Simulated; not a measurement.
## SnCl2 monolayer (1T): following an unstable mode

Aim: this structure of SnCl2 monolayer (1T) is to be tested for unstable modes, and one is followed downhill.

Calculated with an electronic-structure code; DFT LDA, scalar-relativistic, plane waves, PAW.

Report form: the programs' logs are mostly left out.

### 1. Set-up

The cell holds 3 atoms: 1 Sn and 2 Cl. Cell: a = 4.136 Å, b = 4.136 Å, c = 29.200 Å, α = 90.0°, β = 90.0°, γ = 120.0°. Vacuum lies along c.

### 2. The dispersion

The cell comes from relaxations at this level that are not shown. Stability and thermal properties need the whole zone. Linear response on a 3×3×1 q mesh gives force constants as far as a supercell of that size would, and the tensors from the zone-centre run are typed in so that the long-range dipole term is interpolated apart.

The input, input.yaml:

```yaml
crystal:
  lattice:
    - [4.1358248817, 0.0, 0.0]
    - [-2.0679124409, 3.5817294132, 0.0]
    - [0.0, 0.0, 29.2]
  atoms:
    - { symbol: Sn, position: [0.0, 0.0, 0.3424657534] }
    - { symbol: Cl, position: [0.3333333333, 0.6666666667, 0.3934246581] }
    - { symbol: Cl, position: [0.6666666667, 0.3333333333, 0.2915068488] }
  periodic: [true, true, false]
kpoints:
  mp_grid: { grid: [9, 9, 1] }
hamiltonian:
  xc: lda
scf:
  occupations: { method: fixed }
output:
  eigenvalues: true
phonons:
  method: dfpt
  qmesh: [3, 3, 1]
  temperatures: { t_max: 1000, t_step: 50 }
  qpath:
    path:
      - [0.0, 0.0, 0.0]
      - [0.5, 0.0, 0.0]
      - [0.33333333, 0.33333333, 0.0]
      - [0.0, 0.0, 0.0]
    npoints: 10
  isolated: true
  non_analytic_term:
    high_frequency_dielectric_tensor: [[1.7995, 0.0, 0.0], [0.0, 1.7995, 0.0], [0.0, 0.0, 1.1424]]
    born_effective_charges:
      - { species: Sn, tensor: [[4.2069, 0.0, 0.0], [0.0, 4.2069, 0.0], [0.0, 0.0, 0.485]] }
      - { species: Cl, tensor: [[-2.1035, 0.0, 0.0], [0.0, -2.1035, 0.0], [0.0, 0.0, -0.2425]] }
      - { species: Cl, tensor: [[-2.1035, 0.0, 0.0], [0.0, -2.1035, 0.0], [0.0, 0.0, -0.2425]] }
    source: "zone-centre run at this cell"
```

On the command line:

```console
$ dft run input.yaml --threads 8 --pin off --max-ram 14336MiB --backend cpu --events-out ev --progress --plain --runs-dir out
```

Elapsed: 52 s, on 8 threads of Intel Xeon 6975P-C (Granite Rapids), shared host; peak memory 1.7 GiB.

This step gave:

```yaml
gap_on_the_k_mesh: 2.099 eV
sum_rule_residual_before_enforcement: 1.51e-4 eV/Å²
lowest_frequency_on_the_path: -85.65 cm⁻¹
point_group: -3m
highest_frequency_on_the_path_or_at_a_solved_wavevector: 211.9 cm⁻¹
area_per_atom: 4.938 Å²
highest_optical_mode_at_the_zone_centre_no_lo_to_term: 211.9 cm⁻¹
lowest_optical_zone_centre_mode: 70.86 cm⁻¹
lowest_mode_on_the_q_mesh_acoustic_modes_at_gamma_apart: -74.3 cm⁻¹
```

Frequencies (cm⁻¹) solved at each irreducible wavevector; negative means imaginary. Frequencies by wavevector, by row:

```csv
q in reciprocal lattice units,star,mode 1,mode 2,mode 3,mode 4,mode 5,mode 6,mode 7,mode 8,mode 9
0 0 0,1,0,0,0,70.9,70.9,153,153,176.9,211.9
0 0.3333 0,6,-37.2,32.7,47.5,67.3,80,143,164.8,177.8,203.3
0.3333 0.3333 0,2,-74.3,58.9,72.3,72.3,108.5,108.5,163.3,163.3,189.2
```

Interpolated from a 3×3×1 q mesh, with the LO-TO term (at Γ the limit along the path; where Γ stands inside the path, tables give the limit on arrival). The phonon branches at the labelled points (cm⁻¹):

```csv
point,branch 1,branch 2,branch 3,branch 4,branch 5,branch 6,branch 7,branch 8,branch 9
Γ,0,0,0,71,71,153,153,177,212
halfway,26,32,50,62,107,144,174,180,205
M,-86,-44,52,55,92,143,152,190,203
halfway,-79,48,58,71,87,129,154,181,196
K,-74,59,72,72,108,108,163,163,189
halfway,10,38,60,76,102,128,174,177,199
Γ,0,0,0,71,71,153,153,177,212
```

Symmetry leaves 3 wavevectors to solve. The lowest mode among them, the acoustic zeros apart, lies at q = (0.333, 0.333, 0) and is imaginary, 74.3i cm⁻¹, so the energy falls along it. Between them the interpolated path dips to 86i cm⁻¹.

### 3. The mode frozen in, largest atomic shift 0 Å

The mode followed lies at q = (0.333, 0.333, 0) with frequency 74.3i cm⁻¹, the softest among the wavevectors solved. At small amplitude the distorted cell has space group no. 147 by a symmetry search on the positions. The undistorted cell that holds it gives the zero of energy on the same k mesh.

System of this step: SnCl2 monolayer (1T). The cell holds 9 atoms: 3 Sn and 6 Cl. Its edges and angles: a = 7.163 Å, b = 7.163 Å, c = 29.200 Å, α = 90.0°, β = 90.0°, γ = 60.0°. It derives from SnCl2. Vacuum lies along c.

The input, input.yaml:

```yaml
crystal:
  lattice:
    - [6.2037373226, 3.5817294132, 0.0]
    - [0.0, 7.1634588264, 0.0]
    - [0.0, 0.0, 29.2]
  atoms:
    - { symbol: Sn, position: [0.6666666667, 0.6666666667, 0.3424657534] }
    - { symbol: Sn, position: [0.0, 0.0, 0.3424657534] }
    - { symbol: Sn, position: [0.3333333333, 0.3333333333, 0.3424657534] }
    - { symbol: Cl, position: [0.0, 0.3333333333, 0.3934246581] }
    - { symbol: Cl, position: [0.3333333333, 0.6666666667, 0.3934246581] }
    - { symbol: Cl, position: [0.6666666667, 1.0, 0.3934246581] }
    - { symbol: Cl, position: [0.3333333333, 1.0, 0.2915068488] }
    - { symbol: Cl, position: [0.6666666667, 0.3333333333, 0.2915068488] }
    - { symbol: Cl, position: [1.0, 0.6666666667, 0.2915068488] }
  periodic: [true, true, false]
kpoints:
  mp_grid: { grid: [6, 6, 1] }
hamiltonian:
  xc: lda
scf:
  occupations: { method: gaussian, width: 0.02 }
output:
  forces: true
  stress: true
  eigenvalues: true
```

It took 2 s on 8 threads; peak memory 2.6 GiB; 14 s of CPU time.

This step gave:

| Quantity | Value |
| --- | --- |
| energy from the undistorted cell | 0 meV/atom |

### 4. The mode frozen in, largest atomic shift 0.32 Å

The atoms are moved along the unstable eigenvector, the largest shift by 0.32 Å, with the cell fixed.

The input, input.yaml:

```yaml
crystal:
  lattice:
    - [6.2037373226, 3.5817294132, 0.0]
    - [0.0, 7.1634588264, 0.0]
    - [0.0, 0.0, 29.2]
  atoms:
    - { symbol: Sn, position: [0.6666666082, 0.6666667251, 0.340812232] }
    - { symbol: Sn, position: [5.84e-08, -5.84e-08, 0.3441192153] }
    - { symbol: Sn, position: [0.3333333333, 0.3333333333, 0.342465813] }
    - { symbol: Cl, position: [-0.0257916486, 0.3849135585, 0.3934246559] }
    - { symbol: Cl, position: [0.3849135586, 0.6408778036, 0.3934246602] }
    - { symbol: Cl, position: [0.6408743477, 0.9742105089, 0.3934246581] }
    - { symbol: Cl, position: [0.2817531081, 1.0257888419, 0.2915068467] }
    - { symbol: Cl, position: [0.6924555297, 0.2817531081, 0.2915068509] }
    - { symbol: Cl, position: [1.0257894911, 0.6924589856, 0.2915068488] }
  periodic: [true, true, false]
kpoints:
  mp_grid: { grid: [6, 6, 1] }
hamiltonian:
  xc: lda
scf:
  occupations: { method: gaussian, width: 0.02 }
output:
  forces: true
  stress: true
  eigenvalues: true
  write_density: true
  write_potential: true
  elf: true
  volumetric_format: npy
```

Elapsed: 3.5 s, on 8 threads; peak memory 2.9 GiB; 24 s of CPU time.

This step gave:

- gap on the k-mesh: 2.468 eV
- energy from the undistorted cell: -13.82 meV/atom

The energy, extrapolated to zero smearing, is -13.82 meV/atom against the undistorted cell.

### 5. Energy along the mode, all amplitudes (two of the runs are shown above)

An imaginary frequency means negative curvature, so the energy should fall and then rise again as anharmonic terms take over.

Numbers from this step:

```yaml
depth_at_the_lowest_point_sampled: 13.82 meV/atom
largest_atomic_shift_at_that_point: 0.32 Å
```

Energy from the parent against largest atomic shift:

```csv
largest atomic shift (Å),energy from the parent (meV/atom)
0.000,0
0.040,-0.39
0.080,-1.52
0.140,-4.36
0.220,-9.19
0.320,-13.8
0.450,-9.69
0.600,23.4
```

Displacement at unit largest shift by atom:

```csv
atom,x (Å),y (Å),z (Å),size
Sn1,0.00,0.00,-0.15,0.15
Sn2,0.00,0.00,0.15,0.15
Sn3,0.00,0.00,0.00,0.00
Cl4,-0.50,0.87,0.00,1.00
Cl5,1.00,0.00,0.00,1.00
Cl6,-0.50,-0.87,0.00,1.00
Cl7,-1.00,0.00,0.00,1.00
Cl8,0.50,-0.87,0.00,1.00
Cl9,0.50,0.87,0.00,1.00
```

The lowest of the steps tried is at 0.32 Å, 13.8 meV/atom below the parent; the bottom of the well need not coincide with a step.

### 6. Relaxing from the distorted cell

Starting from the lowest point found, all atoms and the cell are let go, so that strain and other modes of the same symmetry can join in.

input.yaml, as its differences from that of step 4:

```diff
@@ -21,3 +21,3 @@
 scf:
-  occupations: { method: gaussian, width: 0.02 }
+  occupations: { method: fixed }
 output:
@@ -30 +30,6 @@
   volumetric_format: npy
+relax:
+  adjacent_minimum: "off"
+  f_tol: 0.002
+  max_steps: 120
+  cell: { stress_2d_tol: 0.005 }
```

It took 31 s on 8 threads; peak memory 3 GiB; 3.8 min of CPU time.

Step by step:

```csv
step,energy less that of the first step (eV),largest force component (eV/Å),volume (Å³)
1,0.0000,0.2958,1297.65
2,-0.0905,0.1206,1314.90
3,-0.1149,0.1471,1327.14
4,-0.1273,0.0282,1329.94
5,-0.1287,0.0136,1333.30
6,-0.1290,0.0018,1337.65
7*,-0.1299,0.0022,1337.65
8,-0.1299,0.0021,1337.65
9,-0.1299,0.0003,1338.36
10*,-0.1300,0.0003,1338.36
```

Relaxation steps marked * repeat the geometry before them on a plane-wave basis chosen anew for their cell, so energy and pressure can jump there.

Forces are held to the 6 operations that the run works with; a distortion that breaks them can't arise in this run.

```csv
cell as run,before,after,change
a (Å),7.163,7.275,+1.6 %
b (Å),7.163,7.275,+1.6 %
```

The atoms that moved most (Å, along periodic axes as changes of fractional coordinates times the final cell, across vacuum about the mean position):

```csv
atom,dx,dy,dz,length
Sn2,0.000,0.000,0.291,0.291
Sn1,0.000,0.000,-0.291,0.291
Cl7,-0.170,0.008,0.144,0.223
Cl5,0.170,-0.008,-0.144,0.223
Cl4,-0.078,0.151,-0.144,0.223
Cl8,0.078,-0.151,0.144,0.223
Cl9,0.092,0.144,0.144,0.223
Cl6,-0.092,-0.144,-0.144,0.223
```

The relaxed structure:

```cif
data_structure
_symmetry_space_group_name_H-M 'P 1'
_symmetry_Int_Tables_number 1
_cell_length_a 7.2749
_cell_length_b 7.2749
_cell_length_c 29.2000
_cell_angle_alpha 90.000
_cell_angle_beta 90.000
_cell_angle_gamma 60.000
_cell_volume 1338.36
loop_
_atom_site_label
_atom_site_type_symbol
_atom_site_fract_x
_atom_site_fract_y
_atom_site_fract_z
_atom_site_occupancy
Sn1 Sn 0.66667 0.66667 0.33085 1
Sn2 Sn 0.00000 0.00000 0.35408 1
Sn3 Sn 0.33333 0.33333 0.34247 1
Cl4 Cl 0.96178 0.41195 0.38849 1
Cl5 Cl 0.41195 0.62627 0.38849 1
Cl6 Cl 0.62627 0.96178 0.38849 1
Cl7 Cl 0.25472 0.04040 0.29644 1
Cl8 Cl 0.70488 0.25472 0.29644 1
Cl9 Cl 0.04040 0.70488 0.29644 1
```

Numbers from this step:

| Property | Result |
| --- | --- |
| gap on the k-mesh | 2.445 eV |
| area per atom | 5.093 Å² |

Valence density in the ab plane at fractional z = 0.296, with atoms of Cl within 0.2 Å of it. It is the smooth field of the valence electrons, not physical close to the nuclei.

Values in e/Å³, 10 rows by 16 columns, each cell a mean:
```
0.1 0.1 0.2 0.7 1.2 1.3 0.7 0.2 0.1 0.0 0.0 0.0 0.0 0.1 0.1 0.1
0.9 0.5 0.1 0.1 0.1 0.2 0.2 0.1 0.1 0.1 0.1 0.1 0.1 0.2 0.5 0.9
1.0 1.3 0.9 0.2 0.0 0.0 0.0 0.1 0.1 0.3 0.3 0.2 0.1 0.2 0.6 1.6
1.3 1.4 1.4 0.4 0.1 0.0 0.0 0.0 0.1 0.2 0.4 0.4 0.2 0.1 0.2 0.7
0.2 0.4 0.5 0.3 0.1 0.0 0.0 0.0 0.0 0.1 0.1 0.2 0.2 0.1 0.1 0.1
0.0 0.0 0.1 0.1 0.1 0.1 0.1 0.1 0.2 0.3 0.4 0.3 0.1 0.1 0.0 0.0
0.0 0.0 0.0 0.1 0.1 0.1 0.1 0.1 0.3 1.0 1.5 1.3 0.8 0.2 0.0 0.0
0.1 0.1 0.3 0.3 0.2 0.1 0.1 0.1 0.2 0.6 1.4 0.8 1.5 0.9 0.2 0.1
0.1 0.4 1.1 1.4 1.1 0.5 0.1 0.0 0.0 0.1 0.4 0.9 1.2 0.8 0.3 0.1
0.1 0.2 1.0 1.4 0.8 1.5 0.6 0.1 0.0 0.0 0.0 0.1 0.1 0.2 0.1 0.1
```
Columns run along a (7.3 Å), rows up along b (7.3 Å). Atoms in or near the plane, at fractional coordinates: Cl at (0.25, 0.04), Cl at (0.70, 0.25), Cl at (0.04, 0.70).

Electrostatic potential energy in the ab plane at fractional z = 0.296, with atoms of Cl within 0.2 Å of it. With pseudopotentials it is smooth inside the atoms' cores, unlike the true potential.

Ten even steps from '_' (-58 eV) to '@' (-1 eV), each cell a mean:
```
@@@@@@%%++::..==%%@@@@@@@@@@@@@@@@@@@@@@
@@@@@@@@@@%%**##@@@@@@@@@@@@@@@@@@@@@@@@
%%@@@@@@@@@@@@@@@@@@@@@@@@@@@@@@@@@@%%%%
--**%%@@@@@@@@@@@@@@@@@@%%@@@@@@@@@@##--
__..++%%@@@@@@@@@@@@@@%%%%%%%%@@@@@@**..
____..**@@@@@@@@@@@@@@%%######%%@@@@%%--
::__..++@@@@@@@@@@@@@@%%######%%@@@@@@##
##++++##@@@@@@@@@@@@@@@@%%%%##%%@@@@@@@@
@@@@%%%%@@@@@@@@@@@@@@@@@@@@%%%%@@@@@@@@
@@@@@@@@@@@@@@@@@@@@@@@@@@@@@@@@@@@@@@@@
@@@@@@@@@@@@@@@@@@@@@@@@@@@@@@@@@@@@@@@@
@@@@@@@@@@@@%%@@@@@@@@%%****##@@@@@@@@@@
@@@@@@@@@@@@%%%%@@@@@@##--..::**@@@@@@@@
@@@@@@@@@@@@@@@@@@@@@@%%--____..**@@@@@@
@@@@@@@@@@@@@@@@@@@@@@@@**..____==%%@@@@
@@@@%%##**%%@@@@@@@@@@@@@@**::::==%%@@@@
@@@@##--..::**@@@@@@@@@@@@@@%%####%%@@@@
@@@@%%--____..##@@@@@@@@@@@@@@@@@@@@@@@@
@@@@@@++..____==%%@@@@@@@@@@@@@@@@@@@@@@
```
Columns run along a (7.3 Å; values clipped at the 3rd and 97th percentile), rows up along b (7.3 Å). Atoms in or near the plane, at fractional coordinates: Cl at (0.25, 0.04), Cl at (0.70, 0.25), Cl at (0.04, 0.70).

ELF in the ab plane at fractional z = 0.296, with atoms of Cl within 0.2 Å of it. It is the smooth field of the valence electrons, not physical close to the nuclei.

Values, 10 rows by 16 columns, each cell a mean:
```
0.19 0.12 0.37 0.73 0.82 0.85 0.84 0.53 0.14 0.05 0.03 0.02 0.05 0.14 0.24 0.27
0.78 0.62 0.29 0.15 0.37 0.55 0.48 0.25 0.20 0.33 0.37 0.19 0.12 0.50 0.77 0.82
0.54 0.70 0.82 0.51 0.12 0.04 0.06 0.15 0.39 0.49 0.51 0.48 0.27 0.34 0.79 0.83
0.78 0.72 0.85 0.79 0.43 0.06 0.01 0.08 0.33 0.50 0.49 0.49 0.48 0.27 0.38 0.77
0.54 0.68 0.70 0.57 0.29 0.08 0.02 0.04 0.11 0.20 0.30 0.39 0.46 0.40 0.14 0.22
0.04 0.10 0.15 0.17 0.19 0.18 0.10 0.16 0.49 0.65 0.61 0.45 0.26 0.14 0.06 0.02
0.04 0.08 0.09 0.13 0.25 0.33 0.25 0.21 0.60 0.84 0.80 0.80 0.80 0.52 0.14 0.02
0.19 0.56 0.64 0.53 0.34 0.22 0.21 0.15 0.34 0.78 0.77 0.49 0.72 0.82 0.48 0.07
0.21 0.71 0.86 0.82 0.80 0.67 0.32 0.09 0.07 0.34 0.72 0.82 0.83 0.82 0.57 0.13
0.10 0.48 0.82 0.67 0.48 0.79 0.78 0.39 0.06 0.02 0.13 0.31 0.39 0.36 0.22 0.09
```
Columns run along a (7.3 Å), rows up along b (7.3 Å). Atoms in or near the plane, at fractional coordinates: Cl at (0.25, 0.04), Cl at (0.70, 0.25), Cl at (0.04, 0.70).

The distorted start has space group P-3; the relaxation ends in P-3.

### 7. The new phase in its own primitive cell

The relaxed structure is symmetrised, reduced to its primitive cell and relaxed tightly, as its phonons need.

The input, input.yaml:

```yaml
crystal:
  lattice:
    - [6.3002875435, 3.6374727092, 0.0]
    - [0.0, 7.2749454184, 0.0]
    - [0.0, 0.0, 29.2]
  atoms:
    - { symbol: Sn, position: [0.6666666667, 0.6666666667, 0.330847527] }
    - { symbol: Sn, position: [0.0, 0.0, 0.3540839798] }
    - { symbol: Sn, position: [0.3333333333, 0.3333333333, 0.3424657534] }
    - { symbol: Cl, position: [-0.0382167659, 0.4119507964, 0.3884915985] }
    - { symbol: Cl, position: [0.4119507964, 0.6262659695, 0.3884915985] }
    - { symbol: Cl, position: [0.6262659695, 0.9617832341, 0.3884915985] }
    - { symbol: Cl, position: [0.2547158703, 1.0404006971, 0.2964399084] }
    - { symbol: Cl, position: [0.7048834326, 0.2547158703, 0.2964399084] }
    - { symbol: Cl, position: [1.0404006971, 0.7048834326, 0.2964399084] }
  periodic: [true, true, false]
kpoints:
  mp_grid: { grid: [6, 6, 1] }
hamiltonian:
  xc: lda
scf:
  occupations: { method: fixed }
output:
  forces: true
  stress: true
  eigenvalues: true
relax:
  adjacent_minimum: "off"
  f_tol: 0.001
  max_steps: 60
  cell: { stress_2d_tol: 0.002 }
```

Wall time 6.5 s (8 threads); peak memory 3 GiB; 47 s of CPU time.

Little changed from the start: no atom moved by 0.005 Å and no cell edge by 0.1 %.

Numbers from this step:

- direct gap on mesh: 2.445 eV

The largest force component left is 0.28 meV/Å, within the tolerances set.

### 8. What came out

```json
{"unstable mode of the parent": "q = (0.333, 0.333, 0), 74i cm⁻¹", "depth at the lowest point sampled": "13.8 meV/atom", "largest atomic shift at that point": "0.32 Å", "space group reached (within 0.01 Å)": "P-3", "energy gained over the parent (first relaxation, on the mesh of the frozen mode)": "28.3 meV/atom", "area per atom, phase reached": "5.09 Å²", "gap on the k-mesh, phase reached": "2.45 eV"}
```

What this shows: Along this mode the structure falls into P-3, 28.3 meV/atom below the parent. At the parent's cell the well is 13.82 meV/atom deep on the steps tried, with its lowest point at a shift of 0.32 Å. Relaxing atoms and cell changes the gain by +14.44 meV/atom against the lowest step (energies at zero smearing). The modes of the phase reached were not computed on this path. Of the 2 patterns followed to their end from this parent, this one reaches the lowest energy. Each path keeps the symmetry of its pattern, so a lower phase may lie along a pattern not tried. In a sheet or slab the interpolated bending branch near Γ is rough, since the rotational sum rule isn't imposed. Spin-orbit coupling is left out, which can matter for the heavy elements here. The starting cell was built on a prototype and not taken from a measurement.

[Logs are printed without paths, hosts, clocks, repeated set-up lines and the standing remarks that a program may print on its own settings, such as how far it seeks lower states.]

[Hosts, paths, dates, database ids (printed as entryN), source tags and the programs' standing remarks are cut or masked in the printed files.]
